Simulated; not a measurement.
# Stack of In2S2 under alpha-Al2Se3 ferroelectric layer, shifted by a third of the diagonal in a perpendicular field

Aim: how the stack of In2S2 under alpha-Al2Se3 ferroelectric layer, shifted by a third of the diagonal screens a field along its normal, and what the field does to its bands. A positive field points along +c.

Main program and level: unnamed code; plane-wave DFT, PBE-D3(BJ), built-in PAW.

## (1) The structure

The cell holds 9 atoms: 2 S, 2 In, 3 Se and 2 Al. Its edges and angles: a = 3.845 Å, b = 3.845 Å, c = 60.375 Å, α = 90.0°, β = 90.0°, γ = 120.0°. Regions: layer 1: In2S2, 4 atoms (2 S and 2 In); layer 2: alpha-Al2Se3 ferroelectric layer, 5 atoms (3 Se and 2 Al). Vacuum lies along c.

## (2) Relaxing the slab

The starting cell is a guess, so the in-plane lattice and the atoms are relaxed first, with the slab cut off from its images along the normal.

Input file input.yaml:

```yaml
crystal:
  lattice:
    - [3.845, 0.0, 0.0]
    - [-1.9225, 3.3298676776, 0.0]
    - [0.0, 0.0, 60.3746745579]
  atoms:
    - { symbol: S, position: [0.3333333333, 0.6666666667, 0.378469949] }
    - { symbol: In, position: [0.0, 0.0, 0.396462229] }
    - { symbol: In, position: [0.0, 0.0, 0.44350182] }
    - { symbol: S, position: [0.3333333333, 0.6666666667, 0.4614941] }
    - { symbol: Se, position: [0.3333333333, 0.6666666667, 0.5120119707] }
    - { symbol: Al, position: [0.6666666667, 0.3333333333, 0.5330470634] }
    - { symbol: Se, position: [0.6666666667, 0.3333333333, 0.5729644628] }
    - { symbol: Al, position: [0.0, 0.0, 0.6008260057] }
    - { symbol: Se, position: [0.3333333333, 0.6666666667, 0.621530051] }
  periodic: [true, true, false]
kpoints:
  mp_grid: { grid: [12, 12, 1] }
hamiltonian:
  xc: pbe
  dispersion: d3bj
scf:
  occupations: { method: fermi_dirac, width: 0.05 }
  convergence: { dr2_threshold: 1.0e-09 }
relax:
  f_tol: 0.004
  max_steps: 90
  cell: {}
output:
  write_potential: true
  write_density: true
  volumetric_format: npy
```

The run is started by

```bash
$ dft run input.yaml --threads 4 --pin off --max-ram 8192MiB --backend cpu --events-out ev --progress --plain --runs-dir out
```

Numbers of over 12 decimals in the logs are rounded to 6 here.

The program printed:

```text
Warning: relax.cell: scf.convergence.dr2_threshold = 1e-9 eV is looser than the 1.47822193651e-10 eV advised for a relaxation that steers and ends on the stress (1e-10 eV for each atom of the cell: 9, times the square of relax.cell.stress_2d_tol = 0.05 N/m over 24.7 Å (the atoms' height at the walk's start and 5 Å past either face), 2.026e-2 GPa, over a crystal's default 0.05). What an SCF threshold leaves in a stress goes as its square root, and in the free energy as the threshold itself, and one threshold admits the most on a small cell: [figures from the program's tests cut] Set scf.convergence.dr2_threshold to 1.47822193651e-10 eV or tighter. [rest of the remark cut]
Engine: dft, x86_64-unknown-linux-gnu
Pseudopotentials: kind: paw
Pseudopotential: S, paw, valence charge 6, recommended cutoff 420 eV (normal), S.paw
Pseudopotential: In, paw, valence charge 13, recommended cutoff 420 eV (normal), In.paw
Pseudopotential: Se, paw, valence charge 16, recommended cutoff 420 eV (normal), Se.paw
Pseudopotential: Al, paw, valence charge 3, recommended cutoff 420 eV (normal), Al.paw
Functional definition: PBE
  parameter kappa = 0.804
  parameter beta = 0.066725
  exchange = pbe_x(kappa = kappa, mu = beta*pi^2/3)
  correlation = pbe_c(beta = beta)
Crystal: 9 atoms, lattice volume = 772.998 Å³
Basis set: ecut = 420 eV, 15045 PW (Γ), exchange–correlation on 54×54×810 points (8 copies of the dense FFT grid, shifted against one another)
Bands: 56, of which v1, the nominal top of the filled ones, is band 46 counted from 1 (45 counted from 0)
Symmetry: 6 space group operations
Space group: P3m1 (ITA 156), of the structure as read, at distance tolerance 9.2e-5 Å
k-points: 19 of 144 (time reversal used)
Non-local potential: S, projectors of the file, l = 0: 2, l = 1: 2, l = 2: 2
Non-local potential: In, projectors of the file, l = 0: 2, l = 1: 2, l = 2: 2, l = 3: 2
Non-local potential: Se, projectors of the file, l = 0: 2, l = 1: 2, l = 2: 3, l = 3: 1
Non-local potential: Al, projectors of the file, l = 0: 2, l = 1: 2, l = 2: 1
PAW form: soft (Blöchl's): semilocal exchange-correlation on the pseudo side does not see the compensation charge
PAW one-centre angular grid: S, 110 points (default); XC on 64 Gauss nodes
PAW one-centre angular grid: In, 590 points (default); XC on 64 Gauss nodes
PAW one-centre angular grid: Se, 590 points (default); XC on 64 Gauss nodes
PAW one-centre angular grid: Al, 110 points (default); XC on 64 Gauss nodes
Initial density: superposition of atomic densities (neutral atoms: chi_scale 0, normalization atom), corrected by the library's trained network
Initial wavefunctions: pseudopotential atomic-orbital guess
Functional: x = pbe(κ = 0.804, μ = 0.219515), c = pbe(β = 0.066725)
SCF iter   1: F=—  HF=-30490.051100 eV  |F-HF|=—  |Δ(HF+E_count)|=         —  Δρ=1.37e-3  dr2=5.46e-1  ethr=1.77e-3  ⟨swp⟩=15.0  Hψ=6406  notcnv=0  defer=18
preconditioner: auto → Resta (q_TF=auto, 1.913 Å⁻¹)  ε∞=1.8  [insulator: Δε(μ)=1.402 eV  Ē_g=11.903 eV  σ=0.050 eV  W_gap=1.00  n_scr=78 (ndim 8)  ℏωp=10.5 eV  f_vac=0.698  D(μ)=0.00/eV (n_scr^D=0)  ε∞_Penn≈1.8  vacuum switching on, ρ_ref=1.0e-2 e/Å³]
SCF iter   2: F=—  HF=-30490.459469 eV  |F-HF|=—  |Δ(HF+E_count)|=   4.08e-1  Δρ=8.00e-3  dr2=4.59e1  ethr=5.94e-4  ⟨swp⟩=5.2  Hψ=1921  notcnv=0  defer=65  recentre
preconditioner: auto → LDOS  [metal: Δε(μ)=0.062 eV  Ē_g=11.955 eV  σ=0.050 eV  W_gap=0.28  n_scr=78 (ndim 8)  ℏωp=10.5 eV  f_vac=0.698  D(μ)=5.60/eV (n_scr^D=22)  β→1.0]
SCF iter   3: F=—  HF=-30490.035407 eV  |F-HF|=—  |Δ(HF+E_count)|=   4.24e-1  Δρ=1.01e-3  dr2=3.99e-1  ethr=5.94e-4  ⟨swp⟩=4.3  Hψ=1820  notcnv=0  defer=42
SCF iter   4: F=—  HF=-30490.012697 eV  |F-HF|=—  |Δ(HF+E_count)|=   2.27e-2  Δρ=5.60e-4  dr2=1.95e-1  ethr=4.34e-4  ⟨swp⟩=2.0  Hψ=1452  notcnv=0  defer=56
SCF iter   5: F=—  HF=-30490.004901 eV  |F-HF|=—  |Δ(HF+E_count)|=   7.80e-3  Δρ=5.36e-4  dr2=1.26e-1  ethr=2.12e-4  ⟨swp⟩=2.9  Hψ=1282  notcnv=0  defer=83
SCF iter   6: F=—  HF=-30489.999589 eV  |F-HF|=—  |Δ(HF+E_count)|=   5.31e-3  Δρ=3.47e-4  dr2=7.59e-2  ethr=1.37e-4  ⟨swp⟩=1.9  Hψ=1317  notcnv=0  defer=86
SCF iter   7: F=—  HF=-30489.993139 eV  |F-HF|=—  |Δ(HF+E_count)|=   6.45e-3  Δρ=2.18e-4  dr2=2.63e-2  ethr=8.25e-5  ⟨swp⟩=2.4  Hψ=1229  notcnv=0  defer=86
SCF iter   8: F=—  HF=-30489.990523 eV  |F-HF|=—  |Δ(HF+E_count)|=   2.62e-3  Δρ=2.04e-4  dr2=6.60e-3  ethr=2.86e-5  ⟨swp⟩=2.3  Hψ=1409  notcnv=0  defer=82
SCF iter   9: F=—  HF=-30489.989957 eV  |F-HF|=—  |Δ(HF+E_count)|=   5.66e-4  Δρ=1.66e-4  dr2=5.60e-3  ethr=7.17e-6  ⟨swp⟩=3.3  Hψ=1778  notcnv=0  defer=69
SCF iter  10: F=—  HF=-30489.989467 eV  |F-HF|=—  |Δ(HF+E_count)|=   4.90e-4  Δρ=8.34e-5  dr2=8.24e-4  ethr=6.09e-6  ⟨swp⟩=2.3  Hψ=1266  notcnv=0  defer=56
SCF iter  11: F=—  HF=-30489.989432 eV  |F-HF|=—  |Δ(HF+E_count)|=   3.53e-5  Δρ=3.06e-5  dr2=6.24e-5  ethr=8.96e-7  ⟨swp⟩=2.3  Hψ=1358  notcnv=0  defer=56
SCF iter  12: F=—  HF=-30489.989353 eV  |F-HF|=—  |Δ(HF+E_count)|=   7.84e-5  Δρ=1.66e-5  dr2=3.84e-6  ethr=6.79e-8  ⟨swp⟩=2.9  Hψ=1501  notcnv=0  defer=56
SCF iter  13: F=—  HF=-30489.989502 eV  |F-HF|=—  |Δ(HF+E_count)|=   1.49e-4  Δρ=1.38e-5  dr2=1.09e-5  ethr=4.17e-9  ⟨swp⟩=3.2  Hψ=2100  notcnv=0  defer=56
SCF iter  14: F=—  HF=-30489.989501 eV  |F-HF|=—  |Δ(HF+E_count)|=   1.71e-6  Δρ=3.99e-6  dr2=6.15e-7  ethr=4.17e-9  ⟨swp⟩=2.6  Hψ=1468  notcnv=0  defer=56
SCF iter  15: F=—  HF=-30489.989501 eV  |F-HF|=—  |Δ(HF+E_count)|=   3.64e-9  Δρ=2.01e-6  dr2=3.39e-7  ethr=6.68e-10  ⟨swp⟩=2.9  Hψ=1617  notcnv=0  defer=56
SCF iter  16: F=—  HF=-30489.989501 eV  |F-HF|=—  |Δ(HF+E_count)|=   2.76e-8  Δρ=9.95e-7  dr2=6.40e-8  ethr=3.68e-10  ⟨swp⟩=2.6  Hψ=1444  notcnv=0  defer=56
SCF iter  17: F=—  HF=-30489.989501 eV  |F-HF|=—  |Δ(HF+E_count)|=  5.02e-10  Δρ=4.15e-7  dr2=4.13e-9  ethr=6.95e-11  ⟨swp⟩=2.6  Hψ=1504  notcnv=0  defer=56
SCF iter  18: F=-30489.989501 eV  HF=-30489.989501 eV  |F-HF|=4.91e-10  |Δ(HF+E_count)|=   2.58e-9  Δρ=1.44e-7  dr2=1.96e-10  ethr=1.09e-12  ⟨swp⟩=9.1  Hψ=8148  notcnv=0
SCF 1 converged in 18 iterations: F = -30489.989501 eV  dr2 = 1.96e-10
  greatest PAW one-centre occupation: 1.000 electrons in one spin orbital (limit 2), on the Se atom at site 4 (counted from 0), in its partial waves of l = 2
relax step   1: F+E_penalty+E_count = -30489.98950064 eV  Δ(F+E_penalty+E_count) = +0.000e0 eV  max|allowed force component| = 1.777e0 eV/Å  Δτ_max = 0.0000 Å  P = -1.779 N/m  Ω = 772.998 Å³  fix = [c, alpha, beta]  reactions: c -0.000 N/m  (18 SCF iters, accepted)
Crystal: 9 atoms, lattice volume = 768.660 Å³
[...]
relax step   5: F+E_penalty+E_count = -30490.53029491 eV  Δ(F+E_penalty+E_count) = -2.941e-2 eV  max|allowed force component| = 7.943e-2 eV/Å  Δτ_max = 0.0967 Å  P = -0.402 N/m  Ω = 755.126 Å³  energy of the carried Pulay correction = +8.734e-4 eV  fix = [c, alpha, beta]  reactions: c -0.000 N/m  (14 SCF iters, accepted)
[...]
relax step   6: F+E_penalty+E_count = -30490.53332817 eV  Δ(F+E_penalty+E_count) = -3.033e-3 eV  max|allowed force component| = 1.341e-1 eV/Å  Δτ_max = 0.0522 Å  P = -0.292 N/m  Ω = 752.857 Å³  energy of the carried Pulay correction = +9.858e-4 eV  fix = [c, alpha, beta]  reactions: c -0.000 N/m  (11 SCF iters, accepted)
[...]
relax step   7: F+E_penalty+E_count = -30490.53519508 eV  Δ(F+E_penalty+E_count) = -1.867e-3 eV  max|allowed force component| = 1.439e-2 eV/Å  Δτ_max = 0.0273 Å  P = -0.027 N/m  Ω = 751.690 Å³  energy of the carried Pulay correction = +1.044e-3 eV  fix = [c, alpha, beta]  reactions: c -0.000 N/m  (10 SCF iters, accepted)
[...]
relax step   8: F+E_penalty+E_count = -30490.53532440 eV  Δ(F+E_penalty+E_count) = -1.293e-4 eV  max|allowed force component| = 9.626e-3 eV/Å  Δτ_max = 0.0133 Å  P = +0.003 N/m  Ω = 751.419 Å³  energy of the carried Pulay correction = +1.057e-3 eV  fix = [c, alpha, beta]  reactions: c +0.000 N/m  (10 SCF iters, accepted)
[...]
relax step   9: F+E_penalty+E_count = -30490.53533019 eV  Δ(F+E_penalty+E_count) = -5.790e-6 eV  max|allowed force component| = 3.609e-3 eV/Å  Δτ_max = 0.0035 Å  P = +0.004 N/m  Ω = 751.444 Å³  energy of the carried Pulay correction = +1.056e-3 eV  fix = [c, alpha, beta]  reactions: c +0.000 N/m  (8 SCF iters, accepted)
Initial wavefunctions: pseudopotential atomic-orbital guess (no wavefunctions were taken with the density)
iter 1 solved again at ethr=1.58e-7 eV; its pass at ethr=3.10e-3 eV (dr2=1.45e-4 eV) is discarded
SCF iter   1: F=—  HF=-30490.534301 eV  |F-HF|=—  |Δ(HF+E_count)|=         —  Δρ=1.73e-5  dr2=4.05e-7  ethr=1.58e-7  ⟨swp⟩=6.8  Hψ=11304  notcnv=0
preconditioner: auto → Resta (q_TF=auto, 1.923 Å⁻¹)  ε∞=1.8  [insulator: Δε(μ)=0.528 eV  Ē_g=12.112 eV  σ=0.050 eV  W_gap=0.98  n_scr=54 (ndim 8)  ℏωp=10.7 eV  f_vac=0.692  D(μ)=0.01/eV (n_scr^D=0)  ε∞_Penn≈1.8  vacuum switching on, ρ_ref=1.1e-2 e/Å³]
SCF iter   2: F=—  HF=-30490.534352 eV  |F-HF|=—  |Δ(HF+E_count)|=   5.17e-5  Δρ=8.08e-6  dr2=1.59e-7  ethr=4.40e-10  ⟨swp⟩=3.7  Hψ=2726  notcnv=0
SCF iter   3: F=—  HF=-30490.534352 eV  |F-HF|=—  |Δ(HF+E_count)|=   2.24e-7  Δρ=3.45e-6  dr2=5.90e-7  ethr=1.72e-10  ⟨swp⟩=3.1  Hψ=1688  notcnv=0  recentre
SCF iter   4: F=—  HF=-30490.534352 eV  |F-HF|=—  |Δ(HF+E_count)|=   3.96e-8  Δρ=1.81e-6  dr2=3.24e-8  ethr=1.72e-10  ⟨swp⟩=2.4  Hψ=1321  notcnv=0
SCF iter   5: F=—  HF=-30490.534352 eV  |F-HF|=—  |Δ(HF+E_count)|=   7.65e-9  Δρ=4.75e-7  dr2=2.66e-9  ethr=3.52e-11  ⟨swp⟩=2.9  Hψ=1717  notcnv=0
SCF iter   6: F=—  HF=-30490.534352 eV  |F-HF|=—  |Δ(HF+E_count)|=  9.06e-10  Δρ=1.97e-7  dr2=1.40e-9  ethr=1.09e-12  ⟨swp⟩=17.8  Hψ=8541  notcnv=0
SCF iter   7: F=-30490.534352 eV  HF=-30490.534352 eV  |F-HF|=2.87e-10  |Δ(HF+E_count)|=  1.31e-10  Δρ=1.01e-7  dr2=6.22e-11  ethr=1.09e-12  ⟨swp⟩=8.3  Hψ=5556  notcnv=0
SCF 10 converged in 7 iterations: F = -30490.534352 eV  dr2 = 6.22e-11
relax step  10: F+E_penalty+E_count = -30490.53435246 eV  Δ(F+E_penalty+E_count) = +9.777e-4 eV  max|allowed force component| = 3.604e-3 eV/Å  Δτ_max = 0.0000 Å  P = -0.001 N/m  Ω = 751.444 Å³  fix = [c, alpha, beta]  reactions: c -0.000 N/m  stress off target by 9.70e-4 N/m on what of the cell is left free  SCF on the basis re-selected at this cell (its energy is not comparable with the rows above)  (7 SCF iters)
basis re-selected at this cell: Δ(F+E_penalty+E_count) = +9.777e-4 eV, ΔP = -0.005 N/m vs the last step (what re-selecting the basis moved, of the pressure what is left beyond the Pulay correction that the steps carried, after the strain that the cell walked since its last selection, with what the two solves' SCF thresholds leave and, on support functions, any second-order correction that the steps lacked; it is no m [...]
WARN: The output density's exchange-correlation potential varies sharply where the density is thin. Do not read a vacuum level from v_tot or v_xc, or from such a field of the output density. On a cell that repeats whose density bears no net charge and no dipole along the vacuum's axis use v_es (v_loc + v_h of the components); under efield.dipole_correction with no amplitude use v_es + v_field, which holds any externa [...]
SCF converged after 7 iterations
Free energy (F): -30490.534352 eV
Harris-Foulkes:  -30490.534352 eV  (|F-HF|=2.87e-10)
Internal energy: -30490.534183 eV  (E = F + TS)
E sigma→0 (E₀):  -30490.534268 eV
Entropy (-TS):   -0.000169 eV (-0.019 meV/atom)
Fermi energy:    -5.373631 eV
--- Per-component energies (eV) ---
  E_band       = -2469.889232
  E_kinetic    = 1102.991153
  E_local      = -569475.640997  (includes V_loc(G=0)·N_el)
  E_nonlocal   = -976.270985
  E_hartree    = 283786.355036
  E_xc         = -1017.223649
  E_vxc        = -726.376767  (∫ρ·V_xc dr)
  E_paw        = -16179.287917  (= ΣΔE_a)
  E_vpaw       = 32.702073  (= ΣTr[D̂ρ^β])
  E_aug_tail   = -0.001743  (compensation charges beyond the density's cutoff)
  E_ewald      = 272270.889288
  E_disp       = -2.344368  (pairwise vdW)
  E_smearing   = -0.000169  (= −TS)
  E_closure    = -0.000000  (closes the sum)
  Σ components = -30490.534352   (vs F -30490.534352, Δ=0.00e0)
--- Forces (eV/Å), atoms counted from 1 ---
  atom   1  S      0.00000000    -0.00000000    -0.00061777
  atom   2  In     0.00000000     0.00000000     0.00196740
  atom   3  In     0.00000000     0.00000000    -0.00215264
  atom   4  S      0.00000000    -0.00000000     0.00110064
  atom   5  Se     0.00000000     0.00000000    -0.00046514
  atom   6  Al     0.00000000    -0.00000000    -0.00015100
  atom   7  Se     0.00000000     0.00000000    -0.00360331
  atom   8  Al     0.00000000     0.00000000     0.00048520
  atom   9  Se     0.00000000    -0.00000000     0.00344411
  max |Σ_I F_I| component: 7.47e-6 eV/Å
--- 2D stress c σ (N/m, compression-positive) ---
       -0.000970      -0.000000      -0.000000
       -0.000000      -0.000970      -0.000000
       -0.000000      -0.000000      -0.000000
  P = ½ c Tr σ = -0.0010 N/m
--- Band table (eV; the first three rows and the last of 19) ---
  k-point 0: bands = [... 42 lower, -6.1735, -6.1735, -5.7612, -5.7612, -5.1742, -3.9102, -3.6556, -2.6241, ... 6 higher]
  k-point 1: bands = [... 42 lower, -6.4401, -6.3717, -6.0610, -5.7027, -4.8752, -3.4919, -3.2939, -2.2650, ... 6 higher]
  k-point 2: bands = [... 42 lower, -6.8173, -6.7366, -6.3586, -5.7049, -4.3820, -3.0952, -2.9505, -2.2519, ... 6 higher]
  k-point 18: bands = [... 42 lower, -8.2097, -8.0882, -7.5458, -5.9708, -4.6905, -3.7243, -3.3772, -3.1179, ... 6 higher]
  the weakly bound empty levels are not read free of the cell's end (no_gap_told)
--- Relaxed structure (9 steps of the walk, 8 accepted, 1 SCFs on fresh bases) ---
  F+E_penalty+E_count = -30490.53435246 eV   max|allowed force component| = 3.604e-3 eV/Å   (the final SCF, on the basis selected at the relaxed cell)
  cell:  # Å, volume = 751.4441 Å³
    - [3.791016, 0, 0]
    - [-1.895508, 3.283116, 0]
    - [0, 0, 60.3746745579]
  atoms:
    - { symbol: S, position: [0.333333, 0.666667, 0.371119] }
    - { symbol: In, position: [-9.600628718087254e-17, 1.7818394222658302e-17, 0.391692] }
    - { symbol: In, position: [-9.691609439470166e-17, 1.7818394222658302e-17, 0.437949] }
    - { symbol: S, position: [0.333333, 0.666667, 0.458508] }
    - { symbol: Se, position: [0.333333, 0.666667, 0.520063] }
    - { symbol: Al, position: [0.666667, 0.333333, 0.538561] }
    - { symbol: Se, position: [0.666667, 0.333333, 0.576886] }
    - { symbol: Al, position: [-8.827314905990606e-17, 1.7818394222658293e-17, 0.602710] }
    - { symbol: Se, position: [0.333333, 0.666667, 0.622819] }
```

It took 8.6 min on 4 threads of AMD EPYC (Zen 3), shared host; peak memory 1.6 GiB; 32 min of CPU time.

Step by step:

| step | energy less that of the first step (eV) | largest force component (eV/Å) | volume (Å³) |
| --- | --- | --- | --- |
| 1 | 0.0000 | 1.7773 | 773.00 |
| 2 | -0.3708 | 0.6277 | 768.66 |
| 3 | -0.5114 | 0.3343 | 763.15 |
| 4 | -0.5071 | 0.6711 | 753.45 |
| 5 | -0.5408 | 0.0794 | 755.13 |
| 6 | -0.5438 | 0.1341 | 752.86 |
| 7 | -0.5457 | 0.0144 | 751.69 |
| 8 | -0.5458 | 0.0096 | 751.42 |
| 9 | -0.5458 | 0.0036 | 751.44 |
| 10* | -0.5449 | 0.0036 | 751.44 |

Relaxation steps marked * repeat the geometry before them on a plane-wave basis chosen anew for their cell, so energy and pressure can jump there. Relaxation step 4 was tried and not accepted.

Forces are held to the 6 operations that the run works with; a distortion that breaks them can't arise in this run.

| cell as run | before | after | change |
| --- | --- | --- | --- |
| a (Å) | 3.845 | 3.791 | -1.4 % |
| b (Å) | 3.845 | 3.791 | -1.4 % |

The atoms that moved most (Å, along periodic axes as changes of fractional coordinates times the final cell, across vacuum about the mean position):

```csv
atom,dx,dy,dz,length
Se5,0.000,0.000,0.486,0.486
S1,0.000,0.000,-0.444,0.444
In3,0.000,0.000,-0.335,0.335
Al6,0.000,0.000,0.333,0.333
In2,0.000,0.000,-0.288,0.288
Se7,0.000,0.000,0.237,0.237
S4,0.000,0.000,-0.180,0.180
Al8,0.000,0.000,0.114,0.114
```

This step gave:

* energy at zero smearing: -30490.5343 eV

The lattice constant a goes from 3.845 to 3.791 Å.

[end of part 1 of 2]

[Logs are printed without paths, hosts, clocks, repeated set-up lines and the standing remarks that a program may print on its own settings, such as how far it seeks lower states.]

[Hosts, paths, dates, database ids (printed as entryN), source tags and the programs' standing remarks are cut or masked in the printed files.]

[Maps of the electrostatic potential energy from the program leave out the sawtooth potential of an applied field or a dipole correction, so their vacuum need not be flat; planar profiles and work functions include it.]
